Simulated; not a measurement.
# SiC (F-43m): Ge_C-Bi_Si, q = −2, part 2 of 2

Wanted: the geometry of Ge_C-Bi_Si at charge −2 in SiC (F-43m), and the states that it brings. We take a cell of 54 host atoms with 1 C and 1 Si taken out and 1 Ge and 1 Bi put in.

Plane-wave PAW DFT, r2SCAN; relaxation and single points of a defect supercell at fixed charge in a uniform background.

So far: Starting point; Relaxation, r2SCAN.

### Step 3. Single point

Level of this step: plane-wave PAW DFT, r2SCAN; single point of a charged defect supercell on the structure relaxed with r2SCAN; PAW set soft_1.

This run also reports how far each state near the gap is spread, and the spin density at the nuclei.

qm2_M1.point/input.yaml

```yaml
crystal:
  checkpoint: "../qm2_M1.relax.run"
  host: checkpoint
total_charge: -2
basis:
  ecutwfc: 500
  xc_grid: 2
hamiltonian:
  xc: r2scan
  pseudopotentials: { kind: paw, paw: { folder: soft_1 } }
kpoints:
  mp_grid: { grid: [2, 2, 2], shift: [0.5, 0.5, 0.5] }
magnetization:
  spin_polarized: true
  initial_magnetization: 1
  spin_locking: { lock_magnetization: hard }
scf:
  occupations: { method: fixed }
  max_iter: 80
output:
  forces: true
  eigenvalues: true
  charged_corrections:
    epsilon: 7.06
    static_epsilon: 10.43
    defect_position: [0.375, 0.375, 0.541667]
  eigenstates: { localisation: true }
  populations: true
  efg: {}
checkpoint:
  read: "../qm2_M1.relax.run"
  write: "../qm2_M1.point.run"
  compress: false
  write_wavefunctions: false
  write_every: 100000
```

Launch:

```sh
dft run input.yaml --threads 4 --pin off --max-ram 7536MiB --backend cpu --events-out ev --progress --plain --runs-dir out
```

Numbers of over 12 decimals in the logs are rounded to 6 here.

Log:

```text
[...]
crystal.checkpoint: the structure is that of <dir>, a `relax` run, at its step 11: its result, under r2scan at a charge of -2 e; 54 atoms read, 0 with a starting moment; crystal.structure_sha256 for this input is
Bi: output.efg is read without spin–orbit coupling, which moves field gradients at and beside such atoms by some per cent and up to a factor of two; PAW files take it under magnetization.noncollinear and magnetization.spin_orbit
[...]
Crystal: 54 atoms, lattice volume = 558.142 Å³
Basis set: ecut = 500 eV, 14163 PW (Γ), exchange–correlation on 144×144×144 points (8 copies of the dense FFT grid, shifted against one another)
Bands: 174, of which v1, the nominal top of the filled ones, is band 120 counted from 1 (119 counted from 0)
Symmetry: 1 space group operations
[...]
k-points: 4 of 8 (time reversal used)
[...]
Stability of the state it starts from, as read at its close in the collinear treatment: not read, because the mixer in use, unlike msr1, does not test its closes by its own steps (another_mixer); its run was given moments
Starting moments: Σ|m| = 1 μB on 54 of 54 sites; this step starts from the density that it was given
[...]
SCF iter   1: F=—  HF=-39853.775149 eV  |F-HF|=—  |Δ(HF+E_count)|=         —  Δρ=7.19e-7 (↑7.19e-7 ↓6.93e-7)  dr2=8.09e-9  dr2_τ=1.75e-11  dr2_m=4.23e-12  M=1.000 μB ∫|m|=1.056 μB  β_m=1.20  ethr=1.07e-11  ⟨swp⟩=3.0  Hψ=3295  notcnv=0
[...]
SCF iter   2: F=-39853.775149 eV  HF=-39853.775149 eV  |F-HF|=4.76e-9  |Δ(HF+E_count)|=   3.68e-9  Δρ=5.66e-7 (↑5.66e-7 ↓5.52e-7)  dr2=5.05e-9  dr2_τ=1.05e-11  dr2_m=1.69e-12  M=1.000 μB ∫|m|=1.056 μB  ethr=3.39e-12  ⟨swp⟩=2.1  Hψ=2381  notcnv=0
SCF 1 converged in 2 iterations: F = -39853.775149 eV  dr2 = 5.05e-9
[...]
this state was not tested for a lower state beside it, because the mixer in use, unlike msr1, does not test its closes by its own steps (another_mixer; see scf.mixing.algorithm and scf.lower_state_search)
SCF converged after 2 iterations
Magnetization: 1.0000 μB (120.0000 up, 119.0000 down)
Absolute magnetization: 1.0568 μB (∫|ρ↑−ρ↓|, with the PAW one-centre terms)
[...]
Per-site moments (μB) at R_I (Å): [(0.00292545, 0.777503), (0.00142357, 0.778320), (0.00511598, 0.761946), [... 51 left out ...]
Free energy (F): -39853.775149 eV
[...]
Internal energy: -39853.775149 eV  (E = F + TS)
E sigma→0 (E₀):  -39853.775149 eV
Fermi energy:    12.947174 (↑ 13.039177, ↓ 12.548935) eV
[...]
--- Forces (eV/Å), atoms counted from 1 ---
  atom   1  Si     0.00033974     0.00160659     0.00228874
  atom   2  C     -0.00045903     0.00055858    -0.00292512
  [... 9 atoms left out ...]
  atom  12  C     -0.00009901    -0.00017043     0.00207965
  [... 10 atoms left out ...]
  atom  23  Si    -0.00039525     0.00115756     0.00096461
  atom  24  C      0.00026567    -0.00038773     0.00246128
  [... 2 atoms left out ...]
  atom  27  Si    -0.00199120     0.00098759     0.00260142
  atom  28  Ge    -0.00441607    -0.00045034    -0.00201184
  atom  29  Bi    -0.00189696     0.00056595     0.00365696
  atom  30  C     -0.00054773    -0.00130827    -0.00014749
  [... 2 atoms left out ...]
  atom  33  Si     0.00304728    -0.00120346     0.00486500
  [... 6 atoms left out ...]
  atom  40  C     -0.00012067    -0.00064665     0.00198388
  [... 4 atoms left out ...]
  atom  45  Si    -0.00312424     0.00181367     0.00101374
  [... 9 atoms left out ...]
  max |Σ_I F_I| component: 3.21e-3 eV/Å
--- PAW observables at the nuclei: V_zz in 10²¹ V/m², potentials from the cell's mean, atoms counted from 1 ---
  [... 22 lines on atoms farther from the defect left out ...]
  atom  12  C  V_zz =    +2.212604   η = 0.2581   by run symmetry: allowed
            electrostatic potential = -419.574843 V   contact ρ = 866.627915 e/Å³   contact ρ_s (e/Å³): all electrons +0.109555, valence +0.113521
  [... 20 lines on atoms farther from the defect left out ...]
  atom  23  Si V_zz =    -0.868502   η = 0.5881   by run symmetry: allowed
[...]
atom  24  C  V_zz =    +2.193447   η = 0.2661   by run symmetry: allowed
[...]
atom  27  Si V_zz =    -1.393865   η = 0.3994   by run symmetry: allowed
[...]
atom  28  Ge V_zz =   +26.743742   η = 0.1286   by run symmetry: allowed
[...]
atom  29  Bi V_zz =   -50.710579   η = 0.0874   by run symmetry: allowed
[...]
atom  30  C  V_zz =    +2.427046   η = 0.2183   by run symmetry: allowed
[...]
atom  33  Si V_zz =    -1.178232   η = 0.4246   by run symmetry: allowed
[...]
atom  40  C  V_zz =    -0.910160   η = 0.5583   by run symmetry: allowed
[...]
atom  45  Si V_zz =    -1.084335   η = 0.4602   by run symmetry: allowed
[...]
--- Charged-cell corrections in eV (Makov–Payne, q = -2.000 e, ε = 7.060 of the electrons, 10.430 with the ions) ---
[...]
E_corr1          = +1.430985  (monopole, q²α_M/2εL)
  F Makov-Payne    = n/a  (the rows are of the electrons' constant alone; dft place-levels tells what screens the charge)
[...]
--- Band table (eV; the first three rows and the last of 8) ---
[...]
[... further k-points left out ...]
--- Löwdin populations: 54 sites ---
  site symbol       q [e]    m [muB]
     0     Si      2.9924     0.0131
     1      C      5.0049     0.0049
  [... 9 atoms left out ...]
    11      C      4.9928     0.0178
  [... 10 atoms left out ...]
    22     Si      2.9691     0.0102
    23      C      4.9926     0.0147
  [... 2 atoms left out ...]
    26     Si      3.1887     0.0842
    27     Ge     14.3382     0.0384
    28     Bi     13.8532     0.0085
    29      C      4.9842     0.0214
  [... 2 atoms left out ...]
    32     Si      3.1677     0.0087
  [... 6 atoms left out ...]
    39      C      5.0023     0.0091
  [... 4 atoms left out ...]
    44     Si      3.1691     0.0201
  [... 9 atoms left out ...]
  spilling = 0.011268 (of n_electrons = 239.000000)
```

Elapsed: 52 s, on 4 threads of Arm Neoverse V2, shared host; peak memory 3 GiB.

States next to the filling edge at the first k-point, on the run's own zero (eigenstates.tsv). The participation number counts the atoms that a state is spread over, of 54; bands count from 0.

| spin | band | energy (eV) | occupation | participation | largest share on | share |
| --- | --- | --- | --- | --- | --- | --- |
| down | 113 | 9.678 | 1.00 | 32.9 | C38 | 0.05 |
| down | 114 | 9.690 | 1.00 | 31.3 | C18 | 0.05 |
| down | 115 | 10.467 | 1.00 | 11.1 | Ge28 | 0.21 |
| down | 116 | 10.829 | 1.00 | 12.3 | Ge28 | 0.20 |
| down | 117 | 10.919 | 1.00 | 11.7 | Ge28 | 0.17 |
| down | 118 | 12.549 | 1.00 | 40.4 | Si27 | 0.07 |
| down | 119 | 12.855 | 0.00 | 47.8 | Si3 | 0.04 |
| down | 120 | 12.871 | 0.00 | 48.6 | Si19 | 0.03 |
| down | 121 | 13.329 | 0.00 | 42.4 | Bi29 | 0.06 |
| down | 122 | 13.605 | 0.00 | 49.6 | Si51 | 0.04 |
| down | 123 | 13.694 | 0.00 | 46.4 | Bi29 | 0.04 |
| up | 114 | 9.673 | 1.00 | 31.1 | C18 | 0.05 |
| up | 115 | 10.397 | 1.00 | 11.6 | Ge28 | 0.20 |
| up | 116 | 10.802 | 1.00 | 12.4 | Ge28 | 0.20 |
| up | 117 | 10.890 | 1.00 | 11.8 | Ge28 | 0.17 |
| up | 118 | 12.115 | 1.00 | 26.5 | Si27 | 0.12 |
| up | 119 | 12.749 | 1.00 | 46.0 | Si45 | 0.05 |
| up | 120 | 12.815 | 0.00 | 48.0 | Si19 | 0.04 |
| up | 121 | 13.181 | 0.00 | 43.7 | Bi29 | 0.05 |
| up | 122 | 13.510 | 0.00 | 47.2 | Bi29 | 0.04 |
| up | 123 | 13.638 | 0.00 | 45.7 | Bi29 | 0.04 |
| up | 124 | 13.835 | 0.00 | 44.6 | Bi29 | 0.06 |

Löwdin populations of the atoms near the centre, and their excess over far atoms of the same element, which can also hold differences between inequivalent host sites (the log counts sites from 0):

| atom | distance from the centre (Å) | electrons | excess |
| --- | --- | --- | --- |
| Bi29 | 1.05 | 13.853 | - |
| Ge28 | 1.32 | 14.338 | - |
| C24 | 2.61 | 4.993 | -0.011 |
| C12 | 2.62 | 4.993 | -0.010 |
| Si33 | 2.64 | 3.168 | 0.183 |
| C30 | 2.64 | 4.984 | -0.019 |
| Si45 | 2.65 | 3.169 | 0.185 |
| Si27 | 2.80 | 3.189 | 0.204 |

The atoms' spheres hold 0.29 of the 1 μB, none over 0.03 μB.

Isotropic hyperfine couplings from the contact spin densities (Fermi contact term with core polarisation, no dipolar part), the largest:

| atom | isotope | distance from the centre (Å) | contact spin density (e/Å³) | A (MHz) |
| --- | --- | --- | --- | --- |
| Bi29 | 209Bi | 1.05 | 4.87 | 527.7 |
| C26 | 13C | 3.93 | 0.327 | 54.5 |
| C10 | 13C | 3.28 | 0.259 | 43.2 |
| C22 | 13C | 3.28 | 0.243 | 40.4 |
| C20 | 13C | 4.44 | 0.172 | 28.6 |
| C44 | 13C | 3.93 | 0.143 | 23.8 |
| C8 | 13C | 4.45 | 0.137 | 22.7 |
| C4 | 13C | 5.40 | 0.135 | 22.5 |
| Ge28 | 73Ge | 1.32 | 0.906 | -21.0 |
| C16 | 13C | 3.28 | 0.111 | 18.5 |

### Step 4. Summary of results

```
charge                                                                 : −2
total moment                                                           : 1.00 μB, locked in the input
energy gained in the first finished relaxation of this state as set up : 13.77 eV, from the randomly displaced start
largest displacement from the ideal sites                              : 0.46 Å
atoms nearest to the centre                                            : Bi 1.05, Ge 1.32, C 2.61, C 2.62, Si 2.64, C 2.64, Si 2.65 Å
states at the filling edge                                             : highest filled above lowest empty
```

What this shows: At charge −2 the cell relaxes by 13.77 eV from its start (a figure that depends in part on that start) in its first finished relaxation; after the last one (r2SCAN) atoms stand up to 0.46 Å from the ideal sites. The energy fell by 13.773 eV from the randomly displaced start; against the sites as typed, Si27 ends farthest off, by 0.46 Å, once the mean shift is taken out. Under r2SCAN at a 2×2×2 shifted mesh, the highest filled level lies above the lowest empty one, over k-points or spin channels, which fixed occupations don't describe. Under r2SCAN the spin or a carrier reads as spread out; as far as it is, those hyperfine couplings shrink as the cell grows and aren't those of a centre alone. Keep in mind: r2SCAN makes the gap too small and tends to spread out bound carriers; spin–orbit coupling, which can matter with heavy atoms, is left out.

[Logs are printed without paths, hosts, clocks, repeated set-up lines and the standing remarks that a program may print on its own settings, such as how far it seeks lower states.]

[Hosts, paths, dates, database ids (printed as entryN), source tags and the programs' standing remarks are cut or masked in the printed files.]

[A defect's name tells the site on which it was built; relaxed atoms can leave that site.]

[For some hosts the program warned that the k-mesh of the response run may be too coarse for force constants and the static dielectric constant; such warnings are not shown here.]
